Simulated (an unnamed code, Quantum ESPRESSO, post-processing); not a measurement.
**C2 chain between two Rh chains: ballistic transmission**

The cell holds 16 atoms: 14 Rh and 2 C. Its edges and angles: a = 7.500 Å, b = 7.500 Å, c = 34.661 Å, α = 90.0°, β = 90.0°, γ = 90.0°. Regions: left lead, 7 atoms (7 Rh); channel, 2 atoms (2 C); right lead, 7 atoms (7 Rh). Vacuum lies along a and b. The structure is stacked along c, and the current runs across the ab planes.

```
method                                                     : plane-wave DFT, PBE, GBRV ultrasoft pseudopotentials (and 3 further levels or steps)
program                                                    : Quantum ESPRESSO 7.5, the unnamed code and post-processing
settings of one run                                        : cutoff 34 Ry, smearing, Marzari-Vanderbilt smearing, smearing width 0.01 Ry, SCF threshold 1.00e-7 Ry, gbrv-pbe-1.5 potentials, 1×1×3 k-mesh, mpi ranks 4, pools 1, omp threads 1
notes                                                      : pwcond’s lead, cut out of the junction cell, has fewer channels than the unnamed code’s near 0.7 and -1.8 eV, so its T is in doubt there. The geometry is as built, not relaxed, and the leads are short. The chain ran without spin polarisation; chains of d metals can be magnetic.
conductance from T at the Fermi level, a cell (G₀ = 2e²/h) : 2.32 G₀
lead channels per spin                                     : 4.00
the same conductance by unnamed                            : 2.32 G₀
```

The junction conducts 2.32 G₀ a cell at the Fermi level (PBE, GBRV ultrasoft). At the Fermi level the junction passes 58 % of what the leads offer.

Wall times in the study that this comes from, which may hold more runs than are used here (PBE, Rh7C, 16 atoms), on shared hosts:

| program | run | k-mesh | cutoff | hardware | runs | wall time |
| --- | --- | --- | --- | --- | --- | --- |
| unnamed code | SCF and transmission | 1×1×4 | 420 eV | 4 threads of Arm Neoverse V2 | 1 | 45 s |

Each time is that of one step. Some steps read the files of earlier runs, which need not all be listed here.

[Logs are printed without paths, hosts, clocks, repeated set-up lines and the standing remarks that a program may print on its own settings, such as how far it seeks lower states.]

[Hosts, paths, dates, database ids (printed as entryN), source tags and the programs' standing remarks are cut or masked in the printed files.]

[Maps of the electrostatic potential energy from the unnamed code leave out the sawtooth potential of an applied field or a dipole correction, so their vacuum need not be flat; planar profiles and work functions include it.]
